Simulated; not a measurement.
# The stack of Bi2Te2Se quintuple layer under bismuthene, upper layer turned by 180° between two gates

How do the bands of the stack of Bi2Te2Se quintuple layer under bismuthene, upper layer turned by 180° follow a displacement field between two gates?

Calculated with an electronic-structure code; plane-wave DFT, PBE-D3(BJ), built-in PAW.

**1. The structure**

The cell holds 7 atoms: 2 Te, 4 Bi and 1 Se. Cell: a = 4.345 Å, b = 4.345 Å, c = 55.190 Å, α = 90.0°, β = 90.0°, γ = 120.0°. Regions: layer 1: Bi2Te2Se quintuple layer, 5 atoms (2 Te, 2 Bi and 1 Se); layer 2: bismuthene, 2 atoms (2 Bi). Vacuum lies along c.

**2. Relaxing the slab**

The starting cell is a guess, so the in-plane lattice and the atoms are relaxed first, with the slab cut off from its images along the normal.

input.yaml reads:

```yaml
crystal:
  lattice:
    - [4.345, 0.0, 0.0]
    - [-2.1725, 3.7628803794, 0.0]
    - [0.0, 0.0, 55.1900000015]
  atoms:
    - { symbol: Te, position: [0.3333333333, 0.6666666667, 0.3904692879] }
    - { symbol: Bi, position: [0.6666666667, 0.3333333333, 0.4203660083] }
    - { symbol: Se, position: [0.0, 0.0, 0.4556984961] }
    - { symbol: Bi, position: [0.3333333333, 0.6666666667, 0.4910309839] }
    - { symbol: Te, position: [0.6666666667, 0.3333333333, 0.5209277043] }
    - { symbol: Bi, position: [0.6666666667, 0.3333333333, 0.5780032614] }
    - { symbol: Bi, position: [0.0, 0.0, 0.6095307121] }
  periodic: [true, true, false]
kpoints:
  mp_grid: { grid: [12, 12, 1] }
hamiltonian:
  xc: pbe
  dispersion: d3bj
scf:
  occupations: { method: fermi_dirac, width: 0.05 }
  convergence: { dr2_threshold: 1.0e-09 }
relax:
  f_tol: 0.004
  max_steps: 90
  cell: {}
output:
  write_potential: true
  write_density: true
  volumetric_format: npy
```

Command:

```
$ dft run input.yaml --threads 4 --pin off --max-ram 12288MiB --backend cpu --events-out ev --progress --plain --runs-dir out
```

Numbers of over 12 decimals in the logs are rounded to 6 here.

Log:

```text
Warning: relax.cell: scf.convergence.dr2_threshold = 1e-9 eV is looser than the 1.43452000219e-10 eV advised for a relaxation that steers and ends on the stress (1e-10 eV for each atom of the cell: 7, times the square of relax.cell.stress_2d_tol = 0.05 N/m over 22.1 Å (the atoms' height at the walk's start and 5 Å past either face), 2.263e-2 GPa, over a crystal's default 0.05). What an SCF threshold leaves in a stress goes as its square root, and in the free energy as the threshold itself, and one threshold admits the most on a small cell: [figures from the program's tests cut] Set scf.convergence.dr2_threshold to 1.43452000219e-10 eV or tighter. [rest of the remark cut]
Engine: dft, aarch64-unknown-linux-gnu
Pseudopotentials: kind: paw
Pseudopotential: Te, paw, valence charge 16, recommended cutoff 420 eV (normal), Te.paw
Pseudopotential: Bi, paw, valence charge 15, recommended cutoff 420 eV (normal), Bi.paw
Pseudopotential: Se, paw, valence charge 16, recommended cutoff 420 eV (normal), Se.paw
Functional definition: PBE
  parameter kappa = 0.804
  parameter beta = 0.066725
  exchange = pbe_x(kappa = kappa, mu = beta*pi^2/3)
  correlation = pbe_c(beta = beta)
Crystal: 7 atoms, lattice volume = 902.341 Å³
Basis set: ecut = 420 eV, 17723 PW (Γ), exchange–correlation on 60×60×750 points (8 copies of the dense FFT grid, shifted against one another)
Bands: 65, of which v1, the nominal top of the filled ones, is band 54 counted from 1 (53 counted from 0)
Symmetry: 6 space group operations
Space group: P3m1 (ITA 156), of the structure as read, at distance tolerance 9.7e-5 Å
k-points: 19 of 144 (time reversal used)
Non-local potential: Te, projectors of the file, l = 0: 2, l = 1: 2, l = 2: 2, l = 3: 2
Non-local potential: Bi, projectors of the file, l = 0: 2, l = 1: 2, l = 2: 2, l = 3: 2
Non-local potential: Se, projectors of the file, l = 0: 2, l = 1: 2, l = 2: 3, l = 3: 1
PAW form: soft (Blöchl's): semilocal exchange-correlation on the pseudo side does not see the compensation charge
PAW one-centre angular grid: Te, 590 points (default); XC on 64 Gauss nodes
PAW one-centre angular grid: Bi, 590 points (default); XC on 64 Gauss nodes
PAW one-centre angular grid: Se, 590 points (default); XC on 64 Gauss nodes
Initial density: superposition of atomic densities (neutral atoms: chi_scale 0, normalization atom), corrected by the library's trained network
Initial wavefunctions: pseudopotential atomic-orbital guess
Functional: x = pbe(κ = 0.804, μ = 0.219515), c = pbe(β = 0.066725)
SCF iter   1: F=—  HF=-69018.564349 eV  |F-HF|=—  |Δ(HF+E_count)|=         —  Δρ=1.01e-3  dr2=5.26e-2  ethr=1.77e-3  ⟨swp⟩=17.6  Hψ=7843  notcnv=0  defer=12
preconditioner: auto → LDOS  [insulator: Δε(μ)=0.181 eV  Ē_g=8.326 eV  σ=0.050 eV  W_gap=0.72  n_scr=134 (ndim 8)  ℏωp=7.6 eV  f_vac=0.711  D(μ)=0.64/eV (n_scr^D=6)  ε∞_Penn≈1.8  β→1.0]
SCF iter   2: F=—  HF=-69018.594846 eV  |F-HF|=—  |Δ(HF+E_count)|=   3.05e-2  Δρ=1.75e-3  dr2=5.46e-1  ethr=4.87e-5  ⟨swp⟩=3.8  Hψ=3011  notcnv=0  defer=31
SCF iter   3: F=—  HF=-69018.566650 eV  |F-HF|=—  |Δ(HF+E_count)|=   2.82e-2  Δρ=6.47e-4  dr2=8.38e-2  ethr=4.87e-5  ⟨swp⟩=3.3  Hψ=2534  notcnv=0  defer=31
SCF iter   4: F=—  HF=-69018.561837 eV  |F-HF|=—  |Δ(HF+E_count)|=   4.81e-3  Δρ=2.72e-4  dr2=8.15e-3  ethr=4.87e-5  ⟨swp⟩=2.8  Hψ=1645  notcnv=0  defer=31
SCF iter   5: F=—  HF=-69018.561016 eV  |F-HF|=—  |Δ(HF+E_count)|=   8.22e-4  Δρ=7.43e-5  dr2=1.52e-4  ethr=7.55e-6  ⟨swp⟩=2.6  Hψ=1756  notcnv=0  defer=31
SCF iter   6: F=—  HF=-69018.561015 eV  |F-HF|=—  |Δ(HF+E_count)|=   4.83e-7  Δρ=3.96e-5  dr2=1.26e-4  ethr=1.40e-7  ⟨swp⟩=3.0  Hψ=2209  notcnv=0  defer=31
SCF iter   7: F=—  HF=-69018.560999 eV  |F-HF|=—  |Δ(HF+E_count)|=   1.63e-5  Δρ=1.20e-5  dr2=4.81e-6  ethr=1.17e-7  ⟨swp⟩=1.9  Hψ=1302  notcnv=0  defer=31
SCF iter   8: F=—  HF=-69018.561138 eV  |F-HF|=—  |Δ(HF+E_count)|=   1.39e-4  Δρ=7.88e-6  dr2=8.21e-7  ethr=4.46e-9  ⟨swp⟩=2.6  Hψ=2193  notcnv=0  defer=31
SCF iter   9: F=—  HF=-69018.561138 eV  |F-HF|=—  |Δ(HF+E_count)|=   1.62e-7  Δρ=3.73e-6  dr2=1.19e-7  ethr=7.60e-10  ⟨swp⟩=2.9  Hψ=2272  notcnv=0  defer=31
SCF iter  10: F=—  HF=-69018.561138 eV  |F-HF|=—  |Δ(HF+E_count)|=   1.34e-7  Δρ=1.84e-6  dr2=8.19e-8  ethr=1.10e-10  ⟨swp⟩=2.9  Hψ=2472  notcnv=0  defer=31
SCF iter  11: F=—  HF=-69018.561138 eV  |F-HF|=—  |Δ(HF+E_count)|=   1.28e-8  Δρ=3.75e-7  dr2=1.17e-9  ethr=7.58e-11  ⟨swp⟩=2.1  Hψ=2196  notcnv=0  defer=31
SCF iter  12: F=—  HF=-69018.561138 eV  |F-HF|=—  |Δ(HF+E_count)|=   3.27e-9  Δρ=1.66e-7  dr2=1.01e-9  ethr=1.00e-12  ⟨swp⟩=12.3  Hψ=9459  notcnv=0
SCF iter  13: F=-69018.561138 eV  HF=-69018.561138 eV  |F-HF|=1.31e-9  |Δ(HF+E_count)|=   2.18e-9  Δρ=6.81e-8  dr2=1.52e-10  ethr=1.00e-12  ⟨swp⟩=9.5  Hψ=7327  notcnv=0
SCF 1 converged in 13 iterations: F = -69018.561138 eV  dr2 = 1.52e-10
  greatest PAW one-centre occupation: 1.000 electrons in one spin orbital (limit 2), on the Se atom at site 2 (counted from 0), in its partial waves of l = 2
relax step   1: F+E_penalty+E_count = -69018.56113782 eV  Δ(F+E_penalty+E_count) = +0.000e0 eV  max|allowed force component| = 1.318e0 eV/Å  Δτ_max = 0.0000 Å  P = -0.573 N/m  Ω = 902.341 Å³  fix = [c, alpha, beta]  reactions: c +0.000 N/m  (13 SCF iters, accepted)
Crystal: 7 atoms, lattice volume = 899.185 Å³
Basis set: ecut = 420 eV, 17675 PW (Γ), exchange–correlation on 60×60×750 points (8 copies of the dense FFT grid, shifted against one another)
Initial density: handed on by an earlier stage of this run
Initial wavefunctions: those handed on with the density
iter 1 solved again at ethr=4.93e-4 eV; its pass at ethr=3.10e-3 eV (dr2=5.32e-1 eV) is discarded
SCF iter   1: F=—  HF=-69018.822521 eV  |F-HF|=—  |Δ(HF+E_count)|=         —  Δρ=2.36e-3  dr2=5.35e-1  ethr=4.93e-4  ⟨swp⟩=3.5  Hψ=6920  notcnv=0
preconditioner: auto → LDOS  [insulator: Δε(μ)=0.371 eV  Ē_g=8.316 eV  σ=0.050 eV  W_gap=0.90  n_scr=134 (ndim 8)  ℏωp=7.6 eV  f_vac=0.709  D(μ)=0.28/eV (n_scr^D=4)  ε∞_Penn≈1.8  β→1.0]
SCF iter   2: F=—  HF=-69020.135235 eV  |F-HF|=—  |Δ(HF+E_count)|=    1.31e0  Δρ=1.13e-2  dr2=1.77e1  ethr=4.93e-4  ⟨swp⟩=6.4  Hψ=3758  notcnv=0  defer=20  recentre
SCF iter   3: F=—  HF=-69018.781304 eV  |F-HF|=—  |Δ(HF+E_count)|=    1.35e0  Δρ=1.36e-3  dr2=1.48e-1  ethr=4.93e-4  ⟨swp⟩=5.7  Hψ=3083  notcnv=0  defer=30
SCF iter   4: F=—  HF=-69018.780306 eV  |F-HF|=—  |Δ(HF+E_count)|=   9.98e-4  Δρ=1.06e-3  dr2=3.19e-1  ethr=1.37e-4  ⟨swp⟩=3.9  Hψ=2208  notcnv=0  defer=30
[...]
SCF 3 converged in 12 iterations: F = -69018.836479 eV  dr2 = 8.76e-10
relax step   3: F+E_penalty+E_count = -69018.83647917 eV  Δ(F+E_penalty+E_count) = -7.057e-2 eV  max|allowed force component| = 4.261e-1 eV/Å  Δτ_max = 0.1794 Å  P = -0.957 N/m  Ω = 885.210 Å³  energy of the carried Pulay correction = +7.537e-4 eV  fix = [c, alpha, beta]  reactions: c -0.000 N/m  (12 SCF iters, accepted)
[...]
relax step   4: F+E_penalty+E_count = -69018.86989794 eV  Δ(F+E_penalty+E_count) = -3.342e-2 eV  max|allowed force component| = 2.450e-1 eV/Å  Δτ_max = 0.1009 Å  P = -0.186 N/m  Ω = 875.261 Å³  energy of the carried Pulay correction = +1.198e-3 eV  fix = [c, alpha, beta]  reactions: c -0.000 N/m  (13 SCF iters, accepted)
[...]
relax step   5: F+E_penalty+E_count = -69018.88111912 eV  Δ(F+E_penalty+E_count) = -1.122e-2 eV  max|allowed force component| = 8.546e-3 eV/Å  Δτ_max = 0.1200 Å  P = +0.043 N/m  Ω = 872.695 Å³  energy of the carried Pulay correction = +1.313e-3 eV  fix = [c, alpha, beta]  reactions: c +0.000 N/m  (14 SCF iters, accepted)
[...]
relax step   6: F+E_penalty+E_count = -69018.88114864 eV  Δ(F+E_penalty+E_count) = -2.952e-5 eV  max|allowed force component| = 2.616e-2 eV/Å  Δτ_max = 0.0223 Å  P = -0.021 N/m  Ω = 872.831 Å³  energy of the carried Pulay correction = +1.307e-3 eV  fix = [c, alpha, beta]  reactions: c -0.000 N/m  (11 SCF iters, accepted)
[...]
relax step   7: F+E_penalty+E_count = -69018.88123540 eV  Δ(F+E_penalty+E_count) = -8.676e-5 eV  max|allowed force component| = 1.277e-3 eV/Å  Δτ_max = 0.0050 Å  P = -0.000 N/m  Ω = 872.885 Å³  energy of the carried Pulay correction = +1.305e-3 eV  fix = [c, alpha, beta]  reactions: c -0.000 N/m  (9 SCF iters, accepted)
Initial wavefunctions: pseudopotential atomic-orbital guess (no wavefunctions were taken with the density)
iter 1 solved again at ethr=1.15e-6 eV; its pass at ethr=3.10e-3 eV (dr2=1.24e-3 eV) is discarded
SCF iter   1: F=—  HF=-69018.880411 eV  |F-HF|=—  |Δ(HF+E_count)|=         —  Δρ=2.00e-5  dr2=6.12e-7  ethr=1.15e-6  ⟨swp⟩=6.0  Hψ=12490  notcnv=0
eigensolver tolerance schedule: the retry pair's looser diagonalisation over-reported the residual by 2029.87 of it (diagonalisation noise at 3.06 of the residual, at the tolerance the schedule requests for it); recorded, not acted on — ethr = c·dr2/N_el stays at c = 1.0e-1
preconditioner: auto → LDOS  [insulator: Δε(μ)=0.249 eV  Ē_g=8.252 eV  σ=0.050 eV  W_gap=0.56  n_scr=122 (ndim 8)  ℏωp=7.7 eV  f_vac=0.699  D(μ)=0.22/eV (n_scr^D=2)  ε∞_Penn≈1.9  β→1.0]
SCF iter   2: F=—  HF=-69018.879921 eV  |F-HF|=—  |Δ(HF+E_count)|=   4.91e-4  Δρ=3.81e-6  dr2=1.53e-7  ethr=5.66e-10  ⟨swp⟩=4.5  Hψ=3663  notcnv=0
SCF iter   3: F=—  HF=-69018.879921 eV  |F-HF|=—  |Δ(HF+E_count)|=   1.50e-8  Δρ=2.62e-6  dr2=8.71e-7  ethr=1.42e-10  ⟨swp⟩=2.8  Hψ=2435  notcnv=0  recentre
SCF iter   4: F=—  HF=-69018.879921 eV  |F-HF|=—  |Δ(HF+E_count)|=   4.20e-8  Δρ=1.84e-6  dr2=4.76e-7  ethr=1.42e-10  ⟨swp⟩=2.7  Hψ=2472  notcnv=0
SCF iter   5: F=—  HF=-69018.879921 eV  |F-HF|=—  |Δ(HF+E_count)|=   3.13e-8  Δρ=5.12e-7  dr2=2.10e-8  ethr=1.42e-10  ⟨swp⟩=1.8  Hψ=1428  notcnv=0
SCF iter   6: F=—  HF=-69018.879921 eV  |F-HF|=—  |Δ(HF+E_count)|=   1.91e-9  Δρ=2.04e-7  dr2=2.45e-9  ethr=1.95e-11  ⟨swp⟩=2.0  Hψ=1722  notcnv=0
SCF iter   7: F=-69018.879921 eV  HF=-69018.879921 eV  |F-HF|=6.40e-10  |Δ(HF+E_count)|=  1.46e-10  Δρ=1.12e-7  dr2=1.45e-10  ethr=1.00e-12  ⟨swp⟩=15.7  Hψ=9557  notcnv=0
SCF 8 converged in 7 iterations: F = -69018.879921 eV  dr2 = 1.45e-10
relax step   8: F+E_penalty+E_count = -69018.87992072 eV  Δ(F+E_penalty+E_count) = +1.315e-3 eV  max|allowed force component| = 1.236e-3 eV/Å  Δτ_max = 0.0000 Å  P = +0.000 N/m  Ω = 872.885 Å³  fix = [c, alpha, beta]  reactions: c +0.000 N/m  stress off target by 3.12e-4 N/m on what of the cell is left free  SCF on the basis re-selected at this cell (its energy is not comparable with the rows above)  (7 SCF iters)
basis re-selected at this cell: Δ(F+E_penalty+E_count) = +1.315e-3 eV, ΔP = +0.000 N/m vs the last step (what re-selecting the basis moved, of the pressure what is left beyond the Pulay correction that the steps carried, after the strain that the cell walked since its last selection, with what the two solves' SCF thresholds leave and, on support functions, any second-order correction that the steps lacked; it is no m [...]
WARN: The output density's exchange-correlation potential varies sharply where the density is thin. Do not read a vacuum level from v_tot or v_xc, or from such a field of the output density. On a cell that repeats whose density bears no net charge and no dipole along the vacuum's axis use v_es (v_loc + v_h of the components); under efield.dipole_correction with no amplitude use v_es + v_field, which holds any externa [...]
SCF converged after 7 iterations
Free energy (F): -69018.879921 eV
Harris-Foulkes:  -69018.879921 eV  (|F-HF|=6.40e-10)
Internal energy: -69018.877965 eV  (E = F + TS)
E sigma→0 (E₀):  -69018.878943 eV
Entropy (-TS):   -0.001956 eV (-0.279 meV/atom)
Fermi energy:    -4.148717 eV
--- Per-component energies (eV) ---
  E_band       = -2819.435318
  E_kinetic    = 1686.586058
  E_local      = -599677.621314  (includes V_loc(G=0)·N_el)
  E_nonlocal   = 1025.114998
  E_hartree    = 298356.984827
  E_xc         = -958.010200
  E_vxc        = -882.973500  (∫ρ·V_xc dr)
  E_paw        = -53887.711435  (= ΣΔE_a)
  E_vpaw       = -1684.506915  (= ΣTr[D̂ρ^β])
  E_aug_tail   = -0.002691  (compensation charges beyond the density's cutoff)
  E_ewald      = 284438.217134
  E_disp       = -2.435342  (pairwise vdW)
  E_smearing   = -0.001956  (= −TS)
  E_closure    = 0.000000  (closes the sum)
  Σ components = -69018.879921   (vs F -69018.879921, Δ=0.00e0)
--- Forces (eV/Å), atoms counted from 1 ---
  atom   1  Te     0.00000000     0.00000000     0.00008791
  atom   2  Bi     0.00000000     0.00000000     0.00011516
  atom   3  Se    -0.00000000     0.00000000    -0.00108144
  atom   4  Bi    -0.00000000     0.00000000     0.00123580
  atom   5  Te    -0.00000000    -0.00000000     0.00060592
  atom   6  Bi     0.00000000    -0.00000000    -0.00074024
  atom   7  Bi     0.00000000     0.00000000    -0.00022314
  max |Σ_I F_I| component: 3.18e-8 eV/Å
--- 2D stress c σ (N/m, compression-positive) ---
        0.000312      -0.000000       0.000000
       -0.000000       0.000312       0.000000
        0.000000       0.000000       0.000000
  P = ½ c Tr σ = 0.0003 N/m
--- Band table (eV; the first three rows and the last of 19) ---
  k-point 0: bands = [... 50 lower, -5.6085, -4.8125, -4.3046, -4.1636, -4.1636, -3.4915, -3.4915, -3.2909, ... 7 higher]
  k-point 1: bands = [... 50 lower, -5.3353, -5.0142, -4.6841, -4.3228, -3.9144, -3.4815, -3.3747, -2.7623, ... 7 higher]
  k-point 2: bands = [... 50 lower, -5.6681, -5.5878, -4.7586, -4.6809, -3.7325, -3.1193, -3.0843, -2.7565, ... 7 higher]
  k-point 18: bands = [... 50 lower, -6.4079, -6.3195, -5.7558, -5.6030, -3.4263, -3.0949, -2.4498, -2.2901, ... 7 higher]
  the weakly bound empty levels are not read free of the cell's end (no_gap_told)
--- Relaxed structure (7 steps of the walk, 7 accepted, 1 SCFs on fresh bases) ---
  F+E_penalty+E_count = -69018.87992072 eV   max|allowed force component| = 1.236e-3 eV/Å   (the final SCF, on the basis selected at the relaxed cell)
  cell:  # Å, volume = 872.8854 Å³
    - [4.273494, 0.0, 0]
    - [-2.136747, 3.700954, 0]
    - [0, 0, 55.1900000015]
  atoms:
    - { symbol: Te, position: [0.333333, 0.666667, 0.386793] }
    - { symbol: Bi, position: [0.666667, 0.333333, 0.418975] }
    - { symbol: Se, position: [1.4727448285398803e-17, 7.40148683088823e-17, 0.452558] }
    - { symbol: Bi, position: [0.333333, 0.666667, 0.485902] }
    - { symbol: Te, position: [0.666667, 0.333333, 0.518345] }
    - { symbol: Bi, position: [0.666667, 0.333333, 0.585806] }
    - { symbol: Bi, position: [1.4727448285398803e-17, 7.40148683088823e-17, 0.617648] }
```

Wall time 5.9 min (4 threads of Arm Neoverse V1, shared host); peak memory 1.9 GiB; 23 min of CPU time.

Relaxation path:

```tsv
step	energy less that of the first step (eV)	largest force component (eV/Å)	volume (Å³)
1	0.0000	1.3178	902.34
2	-0.2048	0.5442	899.19
3	-0.2753	0.4261	885.21
4	-0.3088	0.2450	875.26
5	-0.3200	0.0085	872.70
6	-0.3200	0.0262	872.83
7	-0.3201	0.0013	872.89
8*	-0.3188	0.0012	872.89
```

Relaxation steps marked * repeat the geometry before them on a plane-wave basis chosen anew for their cell, so energy and pressure can jump there.

The run keeps the 6 symmetry operations that it works with, so distortions that break them were not tested.

```tsv
cell as run	before	after	change
a (Å)	4.345	4.273	-1.6 %
b (Å)	4.345	4.273	-1.6 %
```

The atoms that moved most (Å, along periodic axes as changes of fractional coordinates times the final cell, across vacuum about the mean position):

```tsv
atom	dx	dy	dz	length
Bi7	0.000	0.000	0.448	0.448
Bi6	0.000	0.000	0.431	0.431
Bi4	0.000	0.000	-0.283	0.283
Te1	0.000	0.000	-0.203	0.203
Se3	0.000	0.000	-0.173	0.173
Te5	0.000	0.000	-0.143	0.143
Bi2	0.000	0.000	-0.077	0.077
```

Final coordinates:

```cif
data_structure
_symmetry_space_group_name_H-M 'P 1'
_symmetry_Int_Tables_number 1
_cell_length_a 4.2735
_cell_length_b 4.2735
_cell_length_c 55.1900
_cell_angle_alpha 90.000
_cell_angle_beta 90.000
_cell_angle_gamma 120.000
_cell_volume 872.89
loop_
_atom_site_label
_atom_site_type_symbol
_atom_site_fract_x
_atom_site_fract_y
_atom_site_fract_z
_atom_site_occupancy
Te1 Te 0.33333 0.66667 0.38679 1
Bi2 Bi 0.66667 0.33333 0.41897 1
Se3 Se 0.00000 0.00000 0.45256 1
Bi4 Bi 0.33333 0.66667 0.48590 1
Te5 Te 0.66667 0.33333 0.51834 1
Bi6 Bi 0.66667 0.33333 0.58581 1
Bi7 Bi 0.00000 0.00000 0.61765 1
```

Numbers from this step:

```yaml
energy_at_zero_smearing: -69018.8789 eV
```

The lattice constant a goes from 4.345 to 4.273 Å.

(Part 1 of 3 ends here.)

[Logs are printed without paths, hosts, clocks, repeated set-up lines and the standing remarks that a program may print on its own settings, such as how far it seeks lower states.]

[Hosts, paths, dates, database ids (printed as entryN), source tags and the programs' standing remarks are cut or masked in the printed files.]

[Maps of the electrostatic potential energy from the program leave out the sawtooth potential of an applied field or a dipole correction, so their vacuum need not be flat; planar profiles and work functions include it.]
